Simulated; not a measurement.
# Simulated STM of 1 layer of PbS on Ag(100), part 3 of 3

Wanted: filled- and empty-state images of 1 layer of PbS on Ag(100).

Plane-wave DFT, PBE-D3(BJ), built-in PAW (the session's first sound run).

So far, work function, upper face (eV): step 2 (relaxing the slab) 4.09; step 3 (band densities for the images) 4.15.

### 4. Another functional: hamiltonian.xc = "lda"

This step: plane-wave DFT, LDA, built-in PAW; Tersoff-Hamann images, but for the change named below.

The geometry is kept and the functional is LDA; other changes against the main runs: but for the change named below files and no dispersion term, which doesn't act on the electrons.

Contents of input.yaml:

```yaml
crystal:
  lattice:
    - [4.20021428, 0.0, 0.0]
    - [0.0, 4.20021428, 0.0]
    - [0.0, 0.0, 25.735]
  atoms:
    - { symbol: Ag, position: [0.0, 0.5, 0.330289489] }
    - { symbol: Ag, position: [0.5, 0.0, 0.330289489] }
    - { symbol: Ag, position: [0.0, 0.0, 0.4097532543] }
    - { symbol: Ag, position: [0.5, 0.5, 0.4097532543] }
    - { symbol: Ag, position: [0.0, 0.5, 0.4863224838] }
    - { symbol: Ag, position: [0.5, 0.0, 0.4863224838] }
    - { symbol: Ag, position: [0.0, 0.0, 0.5582679496] }
    - { symbol: Ag, position: [0.5, 0.5, 0.5691763709] }
    - { symbol: S, position: [0.5, 0.5, 0.6672101315] }
    - { symbol: Pb, position: [0.0, 0.0, 0.6676914574] }
kpoints:
  mp_grid: { grid: [14, 14, 1] }
hamiltonian:
  xc: lda
scf:
  occupations: { method: fermi_dirac, width: 0.05 }
  convergence: { dr2_threshold: 1.0e-09 }
  n_extra_bands: 22
efield:
  axis: 3
  dipole_correction: true
  ramp_position: 0.97
  ramp_width: 0.06
output:
  band_densities: [{ e_range: [-0.7, 0] }, { e_range: [0, 0.7] }]
  write_potential: true
  write_density: true
  volumetric_format: npy
```

Launch:

```bash
$ dft run input.yaml --threads 4 --pin off --max-ram 6144MiB --backend cpu --events-out ev --progress --plain --runs-dir out
```

Numbers of over 12 decimals in the logs are rounded to 6 here.

The program printed:

```text
[...]
Crystal: 10 atoms, lattice volume = 454.012 Å³
Basis set: ecut = 420 eV, 8771 PW (Γ)
Bands: 108, of which v1, the nominal top of the filled ones, is band 86 counted from 1 (85 counted from 0)
Symmetry: 8 space group operations
[...]
k-points: 36 of 196
[...]
SCF iter   1: F=—  HF=-72135.080726 eV  |F-HF|=—  |Δ(HF+E_count)|=         —  Δρ=7.84e-3  dr2=7.10e-1  ethr=1.77e-3  p=-0.035 e·Å  D=-1.38e-2 V/Å  ΔV_dip=0.36 eV  dr2_dipole=3.21e-1  V_vac-E_F(+/−)=4.79/4.44 eV  ⟨swp⟩=6.6  Hψ=16009  notcnv=0  defer=345
[...]
SCF iter  12: F=-72134.992640 eV  HF=-72134.992640 eV  |F-HF|=1.16e-10  |Δ(HF+E_count)|=   1.80e-9  Δρ=1.66e-7  dr2=1.90e-10  ethr=1.00e-12  p=0.024 e·Å  D=9.55e-3 V/Å  ΔV_dip=-0.25 eV  dr2_dipole=1.56e-14  V_vac-E_F(+/−)=4.48/4.73 eV  ⟨swp⟩=14.8  Hψ=16642  notcnv=0
SCF 1 converged in 12 iterations: F = -72134.992640 eV  dr2 = 1.90e-10
[...]
SCF converged after 12 iterations
Free energy (F): -72134.992640 eV
[...]
Internal energy: -72134.967339 eV  (E = F + TS)
E sigma→0 (E₀):  -72134.979990 eV
Entropy (-TS):   -0.025300 eV (-2.530 meV/atom)
Fermi energy:    3.294631 eV
Dipole field:    D = 0.009552 V/Å  (p = 0.023966 e·Å, saw-weighted, corrected)
Work function:   Φ+ = 4.4840 eV   Φ− = 4.7299 eV
[...]
--- Band table (eV; the first three rows and the last of 36) ---
  k-point 0: bands = [... 82 lower, 1.0276, 1.0276, 1.8260, 4.1201, 5.0779, 5.4460, 5.4460, 6.5384, ... 18 higher]
  k-point 1: bands = [... 82 lower, 1.0659, 1.1038, 1.9070, 4.1717, 4.9149, 5.1883, 5.5613, 6.5873, ... 18 higher]
  k-point 2: bands = [... 82 lower, 1.1704, 1.3168, 2.1167, 4.0963, 4.3695, 4.9538, 5.8849, 6.1404, ... 18 higher]
  k-point 35: bands = [... 82 lower, 2.5082, 2.7379, 2.7379, 2.8095, 3.4673, 3.4799, 3.4799, 3.5240, ... 18 higher]
--- Band densities, each state counted as filled ---
  window                                       electrons  max residual (eV)  cut levels
  e_range: [-0.7, 0]                            2.275510             2.7e-6           0
  e_range: [0, 0.7]                             1.520408             2.1e-4           0
```

Wall time 35 s (4 threads of Intel Xeon Platinum 8559C (Emerald Rapids), shared host); peak memory 2.4 GiB.

Numbers from this step:

| Quantity | Value |
| --- | --- |
| energy at zero smearing | -72134.9800 eV |
| work function, upper face | 4.484 eV |
| work function, lower face | 4.730 eV |
| dipole along the normal | 0.02397 e·Å |
| decay constant at -0.7 V | 1.313 Å⁻¹ |
| decay constant at +0.7 V | 1.162 Å⁻¹ |
| step between the vacuum levels | -0.2458 eV |

Tip height over the top atom over a1 and a2. Constant current at the density 1.145e-04 e/Å^3, sample bias -0.7 V.

Ten even steps from '0' (2.68 Å) to '9' (3.32 Å), each cell a mean:
```
999988776543100000134567788999
999988765432110001123456788999
998887765432110001123456778889
888776655432211111223455667788
777666554332221112223345566677
666555443332222222223334455566
444444333333333333333333344444
333333222333333333333322233333
111112222333334443333322221111
000011122333344444333322111000
000001122333444444433322110000
000011122333444444433322111000
111111222333344444333322211111
222222222333333333333322222222
444443333333333333333333334444
555554443332222222223334445555
776665544332222222223344556667
887776654432211111223445667778
888887665432211011223456678888
999988765432110001123456788999
999988776542100000124567788999
999998776543100000134567789999
```
Columns: a1 from 0 to 0.967; rows upwards: a2 from 0 to 0.967.

Tip height over the top atom over a1 and a2. Constant current at the density 1.606e-04 e/Å^3, sample bias +0.7 V.

Ten even steps from '0' (2.37 Å) to '9' (3.39 Å), each cell a mean:
```
999999887765543334556778899999
999998887665443334456678889999
999988877655433333455677888999
988888776654332223345667788888
888877766544322222344566777888
777776655443221112234455667777
666665554332111011123345556666
655555443221100000112234455555
544444332211000000011223344444
444333221100000000000112233344
333332221100000000000112223333
443333221100000000000112233334
444443322110000000001122334444
555554433221100000112233445555
666665544322110001122344556666
777766655433211111233455666777
888777665543322222334556677788
888887776554332223345567778888
999988877655433333455677888999
999998877665443334456677889999
999999887765443334456778899999
999999887765544344556778899999
```
Columns: a1 from 0 to 0.967; rows upwards: a2 from 0 to 0.967.

The work function comes to 4.48 eV, +0.34 eV from the first level.

### 5. Another functional: hamiltonian.xc = "r2scan"

This step: plane-wave DFT, r2SCAN, built-in PAW; Tersoff-Hamann images, but for the change named below.

The geometry is kept and the functional is r2SCAN; other changes against the main runs: but for the change named below files, cutoff 420 → 500 and no dispersion term, which doesn't act on the electrons.

input.yaml, as its differences from that of step 4:

```diff
@@ -19,3 +19,3 @@
 hamiltonian:
-  xc: lda
+  xc: r2scan
 scf:
```

The program printed:

```text
[...]
Crystal: 10 atoms, lattice volume = 454.012 Å³
Basis set: ecut = 500 eV, 11573 PW (Γ), exchange–correlation on 128×128×768 points (64 copies of the dense FFT grid, shifted against one another)
Bands: 108, of which v1, the nominal top of the filled ones, is band 86 counted from 1 (85 counted from 0)
Symmetry: 8 space group operations
[...]
k-points: 36 of 196
[...]
SCF iter   1: F=—  HF=-73657.361589 eV  |F-HF|=—  |Δ(HF+E_count)|=         —  Δρ=6.60e-3  dr2=3.49e-1  dr2_τ=9.54e-3  ethr=1.77e-3  p=-0.035 e·Å  D=-1.38e-2 V/Å  ΔV_dip=0.36 eV  dr2_dipole=9.96e-2  V_vac-E_F(+/−)=4.50/4.14 eV  ⟨swp⟩=6.6  Hψ=16032  notcnv=0  defer=322
[...]
SCF iter  15: F=-73657.340452 eV  HF=-73657.340452 eV  |F-HF|=5.82e-10  |Δ(HF+E_count)|=  1.31e-10  Δρ=9.13e-8  dr2=4.07e-10  dr2_τ=2.13e-12  ethr=1.00e-12  p=0.001 e·Å  D=3.93e-4 V/Å  ΔV_dip=-0.01 eV  dr2_dipole=1.13e-11  V_vac-E_F(+/−)=4.24/4.25 eV  ⟨swp⟩=6.1  Hψ=9837  notcnv=0
SCF 1 converged in 15 iterations: F = -73657.340452 eV  dr2 = 4.07e-10
[...]
SCF converged after 15 iterations
an eigenvalue changed by more than its tolerance at an iteration that met the thresholds in force, so the SCF went on 2 times, its first undamped step at iteration 12: the last check found none over its tolerance
Free energy (F): -73657.340452 eV
[...]
Internal energy: -73657.319237 eV  (E = F + TS)
E sigma→0 (E₀):  -73657.329845 eV
Entropy (-TS):   -0.021215 eV (-2.122 meV/atom)
Fermi energy:    3.670512 eV
Dipole field:    D = 0.000396 V/Å  (p = 0.000993 e·Å, saw-weighted, corrected)
Work function:   Φ+ = 4.2425 eV   Φ− = 4.2527 eV
[...]
--- Band table (eV; the first three rows and the last of 36) ---
  k-point 0: bands = [... 82 lower, 1.1436, 1.1436, 2.1322, 4.5127, 5.5104, 6.0077, 6.0077, 7.1374, ... 18 higher]
  k-point 1: bands = [... 82 lower, 1.1821, 1.2368, 2.2078, 4.5589, 5.3865, 5.6935, 6.1215, 7.1844, ... 18 higher]
  k-point 2: bands = [... 82 lower, 1.2904, 1.4888, 2.4094, 4.5230, 4.8061, 5.4114, 6.4434, 6.6706, ... 18 higher]
  k-point 35: bands = [... 82 lower, 2.8349, 3.0693, 3.0693, 3.1384, 3.8793, 3.9458, 3.9492, 3.9492, ... 18 higher]
--- Band densities, each state counted as filled ---
  window                                       electrons  max residual (eV)  cut levels
  e_range: [-0.7, 0]                            1.948980             1.7e-6           0
  e_range: [0, 0.7]                             1.479592             1.4e-5           0
```

The job ended after 82 s (4 threads; peak memory 3.5 GiB).

Numbers from this step:

| Item | Value |
| --- | --- |
| energy at zero smearing | -73657.3298 eV |
| work function, upper face | 4.243 eV |
| dipole along the normal | 9.93e-4 e·Å |
| decay constant at -0.7 V | 1.318 Å⁻¹ |
| decay constant at +0.7 V | 1.154 Å⁻¹ |

Tip height over the top atom over a1 and a2. Constant current at the density 1.052e-04 e/Å^3, sample bias -0.7 V.

Values in Å, 16 rows by 16 columns:
```
3.34 3.33 3.29 3.22 3.12 3.00 2.85 2.71 2.65 2.71 2.85 3.00 3.12 3.22 3.29 3.33
3.30 3.29 3.25 3.18 3.09 2.97 2.84 2.72 2.67 2.72 2.84 2.97 3.09 3.18 3.25 3.29
3.23 3.22 3.18 3.12 3.03 2.92 2.82 2.74 2.72 2.74 2.82 2.92 3.03 3.12 3.18 3.22
3.14 3.12 3.09 3.03 2.96 2.88 2.82 2.78 2.77 2.78 2.82 2.88 2.96 3.03 3.09 3.12
3.01 3.00 2.97 2.92 2.88 2.85 2.83 2.83 2.83 2.83 2.83 2.85 2.88 2.92 2.97 3.00
2.86 2.85 2.84 2.82 2.82 2.83 2.85 2.87 2.88 2.87 2.85 2.83 2.82 2.82 2.84 2.85
2.71 2.71 2.72 2.74 2.78 2.83 2.87 2.90 2.90 2.90 2.87 2.83 2.78 2.74 2.72 2.71
2.65 2.65 2.67 2.72 2.77 2.83 2.88 2.90 2.92 2.90 2.88 2.83 2.77 2.72 2.67 2.65
2.71 2.71 2.72 2.74 2.78 2.83 2.87 2.90 2.90 2.90 2.87 2.83 2.78 2.74 2.72 2.71
2.86 2.85 2.84 2.82 2.82 2.83 2.85 2.87 2.88 2.87 2.85 2.83 2.82 2.82 2.84 2.85
3.01 3.00 2.97 2.92 2.88 2.85 2.83 2.83 2.83 2.83 2.83 2.85 2.88 2.92 2.97 3.00
3.14 3.12 3.09 3.03 2.96 2.88 2.82 2.78 2.77 2.78 2.82 2.88 2.96 3.03 3.09 3.12
3.23 3.22 3.18 3.12 3.03 2.92 2.82 2.74 2.72 2.74 2.82 2.92 3.03 3.12 3.18 3.22
3.30 3.29 3.25 3.18 3.09 2.97 2.84 2.72 2.67 2.72 2.84 2.97 3.09 3.18 3.25 3.29
3.34 3.33 3.29 3.22 3.12 3.00 2.85 2.71 2.65 2.71 2.85 3.00 3.12 3.22 3.29 3.33
3.35 3.34 3.30 3.23 3.14 3.01 2.86 2.71 2.65 2.71 2.86 3.01 3.14 3.23 3.30 3.34
```
Columns: a1 from 0 to 0.938; rows upwards: a2 from 0 to 0.938.

Tip height over the top atom over a1 and a2. Constant current at the density 1.488e-04 e/Å^3, sample bias +0.7 V.

Values in Å, 16 rows by 16 columns:
```
3.39 3.38 3.34 3.28 3.19 3.06 2.92 2.79 2.72 2.79 2.92 3.06 3.19 3.28 3.34 3.38
3.35 3.34 3.30 3.24 3.14 3.02 2.87 2.73 2.67 2.73 2.87 3.02 3.14 3.24 3.30 3.34
3.29 3.28 3.24 3.17 3.07 2.94 2.79 2.65 2.58 2.65 2.79 2.94 3.07 3.17 3.24 3.28
3.20 3.19 3.14 3.07 2.97 2.83 2.68 2.53 2.46 2.53 2.68 2.83 2.97 3.07 3.14 3.19
3.08 3.06 3.02 2.94 2.83 2.69 2.54 2.40 2.35 2.40 2.54 2.69 2.83 2.94 3.02 3.06
2.94 2.92 2.87 2.79 2.68 2.54 2.40 2.32 2.29 2.32 2.40 2.54 2.68 2.79 2.87 2.92
2.80 2.79 2.73 2.65 2.53 2.40 2.32 2.28 2.27 2.28 2.32 2.40 2.53 2.65 2.73 2.79
2.74 2.72 2.67 2.58 2.46 2.35 2.29 2.27 2.26 2.27 2.29 2.35 2.46 2.58 2.67 2.72
2.80 2.79 2.73 2.65 2.53 2.40 2.32 2.28 2.27 2.28 2.32 2.40 2.53 2.65 2.73 2.79
2.94 2.92 2.87 2.79 2.68 2.54 2.40 2.32 2.29 2.32 2.40 2.54 2.68 2.79 2.87 2.92
3.08 3.06 3.02 2.94 2.83 2.69 2.54 2.40 2.35 2.40 2.54 2.69 2.83 2.94 3.02 3.06
3.20 3.19 3.14 3.07 2.97 2.83 2.68 2.53 2.46 2.53 2.68 2.83 2.97 3.07 3.14 3.19
3.29 3.28 3.24 3.17 3.07 2.94 2.79 2.65 2.58 2.65 2.79 2.94 3.07 3.17 3.24 3.28
3.35 3.34 3.30 3.24 3.14 3.02 2.87 2.73 2.67 2.73 2.87 3.02 3.14 3.24 3.30 3.34
3.39 3.38 3.34 3.28 3.19 3.06 2.92 2.79 2.72 2.79 2.92 3.06 3.19 3.28 3.34 3.38
3.41 3.39 3.35 3.29 3.20 3.08 2.94 2.80 2.74 2.80 2.94 3.08 3.20 3.29 3.35 3.39
```
Columns: a1 from 0 to 0.938; rows upwards: a2 from 0 to 0.938.

The work function comes to 4.24 eV, +0.10 eV from the first level.

### 6. The same run with other settings

This step: plane-wave DFT, PBE-D3(BJ), built-in PAW; Tersoff-Hamann images.

A run with a changed input: it repeats the earlier run that gave the images with kpoints.mp_grid.grid from [14, 14, 1] to [4, 4, 1]; its output block differs too.

input.yaml, as its differences from that of step 5:

```diff
@@ -17,5 +17,6 @@
 kpoints:
-  mp_grid: { grid: [14, 14, 1] }
+  mp_grid: { grid: [4, 4, 1] }
 hamiltonian:
-  xc: r2scan
+  xc: pbe
+  dispersion: d3bj
 scf:
```

The program printed:

```text
[...]
Crystal: 10 atoms, lattice volume = 454.012 Å³
Basis set: ecut = 420 eV, 8771 PW (Γ)
Bands: 108, of which v1, the nominal top of the filled ones, is band 86 counted from 1 (85 counted from 0)
Symmetry: 8 space group operations
[...]
k-points: 6 of 16
[...]
SCF iter   1: F=—  HF=-73536.266161 eV  |F-HF|=—  |Δ(HF+E_count)|=         —  Δρ=1.81e-3  dr2=3.75e-1  ethr=1.77e-3  p=-0.035 e·Å  D=-1.38e-2 V/Å  ΔV_dip=0.36 eV  dr2_dipole=2.14e-1  V_vac-E_F(+/−)=4.40/4.04 eV  ⟨swp⟩=6.8  Hψ=2717  notcnv=0  defer=44
[...]
SCF iter  13: F=-73536.255099 eV  HF=-73536.255099 eV  |F-HF|=1.75e-10  |Δ(HF+E_count)|=  8.59e-10  Δρ=2.58e-7  dr2=4.07e-10  ethr=1.00e-12  p=0.015 e·Å  D=5.87e-3 V/Å  ΔV_dip=-0.15 eV  dr2_dipole=9.71e-12  V_vac-E_F(+/−)=4.18/4.34 eV  ⟨swp⟩=13.7  Hψ=2981  notcnv=0
SCF 1 converged in 13 iterations: F = -73536.255099 eV  dr2 = 4.07e-10
[...]
SCF converged after 13 iterations
Free energy (F): -73536.255099 eV
[...]
Internal energy: -73536.233774 eV  (E = F + TS)
E sigma→0 (E₀):  -73536.244437 eV
Entropy (-TS):   -0.021325 eV (-2.132 meV/atom)
Fermi energy:    3.687625 eV
Dipole field:    D = 0.005870 V/Å  (p = 0.014728 e·Å, saw-weighted, corrected)
Work function:   Φ+ = 4.1841 eV   Φ− = 4.3352 eV
[...]
--- Band table (eV; the first three rows and the last of 6) ---
  k-point 0: bands = [... 82 lower, 1.3626, 1.3626, 2.1997, 4.4838, 5.4547, 5.8362, 5.8362, 6.8504, ... 18 higher]
  k-point 1: bands = [... 82 lower, 1.7636, 2.1559, 2.8739, 3.2110, 4.2665, 5.1741, 5.6871, 6.6777, ... 18 higher]
  k-point 2: bands = [... 82 lower, 1.8701, 2.3314, 2.5572, 3.2007, 3.5325, 4.4093, 5.0535, 5.2883, ... 18 higher]
  k-point 5: bands = [... 82 lower, 2.8680, 3.0889, 3.0889, 3.1543, 3.8363, 3.8363, 3.8381, 3.8754, ... 18 higher]
--- Band densities, each state counted as filled ---
  window                                       electrons  max residual (eV)  cut levels
  e_range: [-0.7, 0]                            2.375000             2.7e-6           0
  e_range: [0, 0.7]                             2.125000             8.6e-5           0
```

Elapsed: 5.5 s, on 4 threads; peak memory 1.3 GiB.

```tsv
quantity	this run	earlier run	difference
work function, upper face (eV)	4.184	4.146	0.038
work function, lower face (eV)	4.335	4.308	0.028
dipole along the normal (e·Å)	0.01473	0.01579	-0.0011
decay constant at -0.7 V (Å⁻¹)	1.262	1.271	-0.0091
corrugation at -0.7 V, setpoint from 3 Å (Å)	0.7109	0.6920	0.019
decay constant at +0.7 V (Å⁻¹)	1.070	1.108	-0.038
corrugation at +0.7 V, setpoint from 3 Å (Å)	1.489	1.105	0.38
```

What moves beyond 0.01 in its unit (for the dipole 0.5 % and 5e-5 e·Å, for corrugations under 0.1 Å a tenth of their size): corrugation at +0.7 V, setpoint from 3 Å (+0.384 Å), dipole along the normal (-0.00106 e·Å), work function, upper face (+0.0384 eV), decay constant at +0.7 V (-0.0376 Å⁻¹) and work function, lower face (+0.0276 eV), among others.

The change shows in the results, which are not taken further.

### 7. Varying the input

This step: plane-wave DFT, PBE-D3(BJ), built-in PAW; Tersoff-Hamann images, but for the change named below.

Another changed input: it repeats the earlier run that gave the images with kpoints.mp_grid.grid from [14, 14, 1] to [7, 7, 1] and hamiltonian.xc from pbe to revpbe; its output block differs too.

input.yaml, as its differences from that of step 6:

```diff
@@ -17,5 +17,5 @@
 kpoints:
-  mp_grid: { grid: [4, 4, 1] }
+  mp_grid: { grid: [7, 7, 1] }
 hamiltonian:
-  xc: pbe
+  xc: revpbe
   dispersion: d3bj
```

The program printed:

```text
[...]
Crystal: 10 atoms, lattice volume = 454.012 Å³
Basis set: ecut = 420 eV, 8771 PW (Γ)
Bands: 108, of which v1, the nominal top of the filled ones, is band 86 counted from 1 (85 counted from 0)
Symmetry: 8 space group operations
[...]
k-points: 10 of 49
[...]
SCF iter   1: F=—  HF=-73599.303224 eV  |F-HF|=—  |Δ(HF+E_count)|=         —  Δρ=3.00e-3  dr2=3.05e-1  ethr=1.77e-3  p=-0.035 e·Å  D=-1.38e-2 V/Å  ΔV_dip=0.36 eV  dr2_dipole=1.72e-1  V_vac-E_F(+/−)=4.29/3.94 eV  ⟨swp⟩=6.4  Hψ=4400  notcnv=0  defer=86
[...]
SCF iter  11: F=-73599.287585 eV  HF=-73599.287585 eV  |F-HF|=3.06e-10  |Δ(HF+E_count)|=   3.90e-9  Δρ=3.80e-7  dr2=8.28e-10  ethr=1.00e-12  p=0.016 e·Å  D=6.23e-3 V/Å  ΔV_dip=-0.16 eV  dr2_dipole=9.34e-11  V_vac-E_F(+/−)=3.96/4.12 eV  ⟨swp⟩=14.1  Hψ=5909  notcnv=0
SCF 1 converged in 11 iterations: F = -73599.287585 eV  dr2 = 8.28e-10
[...]
SCF converged after 11 iterations
Free energy (F): -73599.287585 eV
[...]
Internal energy: -73599.271435 eV  (E = F + TS)
E sigma→0 (E₀):  -73599.279510 eV
Entropy (-TS):   -0.016150 eV (-1.615 meV/atom)
Fermi energy:    3.864906 eV
Dipole field:    D = 0.006243 V/Å  (p = 0.015663 e·Å, saw-weighted, corrected)
Work function:   Φ+ = 3.9552 eV   Φ− = 4.1159 eV
[...]
--- Band table (eV; the first three rows and the last of 10) ---
  k-point 0: bands = [... 82 lower, 1.4822, 1.4822, 2.3703, 4.6568, 5.5892, 6.0307, 6.0307, 6.9338, ... 18 higher]
  k-point 1: bands = [... 82 lower, 1.6221, 1.7853, 2.6501, 4.6482, 4.9190, 5.4925, 6.4622, 6.7054, ... 18 higher]
  k-point 2: bands = [... 82 lower, 1.9816, 2.4309, 2.9094, 3.2572, 4.1501, 5.1105, 5.9396, 6.5020, ... 18 higher]
  k-point 9: bands = [... 82 lower, 2.1219, 2.8462, 3.3298, 3.3880, 4.1360, 4.2072, 4.2352, 4.7636, ... 18 higher]
--- Band densities, each state counted as filled ---
  window                                       electrons  max residual (eV)  cut levels
  e_range: [-0.7, 0]                            2.285714             2.6e-6           0
  e_range: [0, 0.7]                             1.795918             9.9e-5           0
```

Run time: 10 s. Hardware: 4 threads; peak memory 1.5 GiB; 39 s of CPU time.

```tsv
quantity	this run	earlier run	difference
work function, upper face (eV)	3.955	4.146	-0.19
work function, lower face (eV)	4.116	4.308	-0.19
dipole along the normal (e·Å)	0.01566	0.01579	-1.2e-4
decay constant at -0.7 V (Å⁻¹)	1.256	1.271	-0.015
corrugation at -0.7 V, setpoint from 3 Å (Å)	0.6405	0.6920	-0.052
decay constant at +0.7 V (Å⁻¹)	1.068	1.108	-0.041
corrugation at +0.7 V, setpoint from 3 Å (Å)	1.185	1.105	0.080
```

What moves beyond 0.01 in its unit (for the dipole 0.5 % and 5e-5 e·Å, for corrugations under 0.1 Å a tenth of their size): work function, lower face (-0.192 eV), work function, upper face (-0.19 eV), corrugation at +0.7 V, setpoint from 3 Å (+0.0804 Å), corrugation at -0.7 V, setpoint from 3 Å (-0.0516 Å) and decay constant at +0.7 V (-0.0405 Å⁻¹), among others.

The change shows in the results, which are not taken further.

### 8. Outcome

```
work function                                                         : 4.15 eV
filled states, sample bias -0.2 V, setpoint the mean density at 3 Å   : corrugation 0.71 Å, highest over Pb
filled states, sample bias -0.2 V, setpoint the mean density at 4.5 Å : corrugation 0.47 Å, highest over Pb
filled states, sample bias -0.7 V, setpoint the mean density at 3 Å   : corrugation 0.69 Å, highest over Pb
filled states, sample bias -0.7 V, setpoint the mean density at 4.5 Å : corrugation 0.42 Å, highest over Pb
filled states, sample bias -1.5 V, setpoint the mean density at 3 Å   : corrugation 0.52 Å, highest over Pb
filled states, sample bias -1.5 V, setpoint the mean density at 4.5 Å : corrugation 0.24 Å, highest over Pb
empty states, sample bias +0.2 V, setpoint the mean density at 3 Å    : corrugation 0.80 Å, highest over Pb
empty states, sample bias +0.2 V, setpoint the mean density at 4.5 Å  : corrugation 0.62 Å, highest over Pb
empty states, sample bias +0.7 V, setpoint the mean density at 3 Å    : corrugation 1.1 Å, highest over Pb
empty states, sample bias +0.7 V, setpoint the mean density at 4.5 Å  : corrugation 0.66 Å, highest over Pb
empty states, sample bias +1.5 V, setpoint the mean density at 3 Å    : corrugation 1.1 Å, highest over Pb
empty states, sample bias +1.5 V, setpoint the mean density at 4.5 Å  : corrugation 0.77 Å, highest over Pb
```

**Reading.** The bright spots lie over Pb in the filled states and over Pb in the empty states, with corrugations from 0.24 to 1.1 Å. Between 3 and 5 Å the density falls as exp(−2κz) with κ from 1.07 to 1.27 Å⁻¹, so the current drops by a factor of 8.6 to 13 per ångström. The Tersoff-Hamann model takes an s-wave tip and leaves out forces between tip and sample. The metal is strained in the plane to fit the layer, and one registry was run. Spin-orbit coupling is left out, which matters for the bands of elements this heavy.

[Logs are printed without paths, hosts, clocks, repeated set-up lines and the standing remarks that a program may print on its own settings, such as how far it seeks lower states.]

[Hosts, paths, dates, database ids (printed as entryN), source tags and the programs' standing remarks are cut or masked in the printed files.]
